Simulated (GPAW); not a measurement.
Entries from a set of simulations; values are calculated unless marked as measured.

```cif
data_tlcl
_symmetry_space_group_name_H-M 'P 1'
_symmetry_Int_Tables_number 1
_cell_length_a 3.9009
_cell_length_b 3.9009
_cell_length_c 11.4000
_cell_angle_alpha 90.000
_cell_angle_beta 90.000
_cell_angle_gamma 120.000
_cell_volume 150.24
loop_
_atom_site_label
_atom_site_type_symbol
_atom_site_fract_x
_atom_site_fract_y
_atom_site_fract_z
_atom_site_occupancy
Tl1 Tl 0.33333 0.66667 0.42833 1
Cl2 Cl 0.66667 0.33333 0.57180 1
_calc_subject 'TlCl (honeycomb monolayer): one start, several treatments of the self-energy'
_calc_method 'DFT, LDA, plane waves, PAW (and 3 further levels or steps)'
_calc_program 'GPAW 26.7.0'
_calc_settings_of_one_run 'cutoff 450 eV, GPAW PAW setups 1.2.1 data release, 6×6×1 k-mesh, nbands 254'
_calc_cost '4 runs, 3.8 min in all on 4 MPI ranks of Intel Xeon Platinum 8488C (Sapphire Rapids), shared host (the runs of this entry)'
_calc_notes 'The structure was relaxed with LDA. Limits: no spin-orbit coupling. Bands and cutoff are finite, so the gap is not at the basis limit. The miss can reach some tenths of an eV and take either sign; the mesh is an error of its own. The program warns of a poor linear fit in the extrapolation of some level, so the extrapolated values are rough.'
_calc_one_shot_hse06 '4.091 eV'
_calc_g0w0_extrapolated_in_the_cutoff '5.509 eV'
_calc_one_shot_hartree_fock '9.181 eV'
_calc_known_limits 'not at the basis limit; no spin-orbit coupling'
```

[Paths, hosts, dates, memory and timing lines, banners, echoed tables and standing remarks are left out of the program output.]

[Logs are printed without paths, hosts, clocks, repeated set-up lines and the standing remarks that a program may print on its own settings, such as how far it seeks lower states.]

[Runs of the session that timed out or met a known fault of the program may be left out.]

[Hosts, paths, dates, database ids (printed as entryN), source tags and the programs' standing remarks are cut or masked in the printed files.]
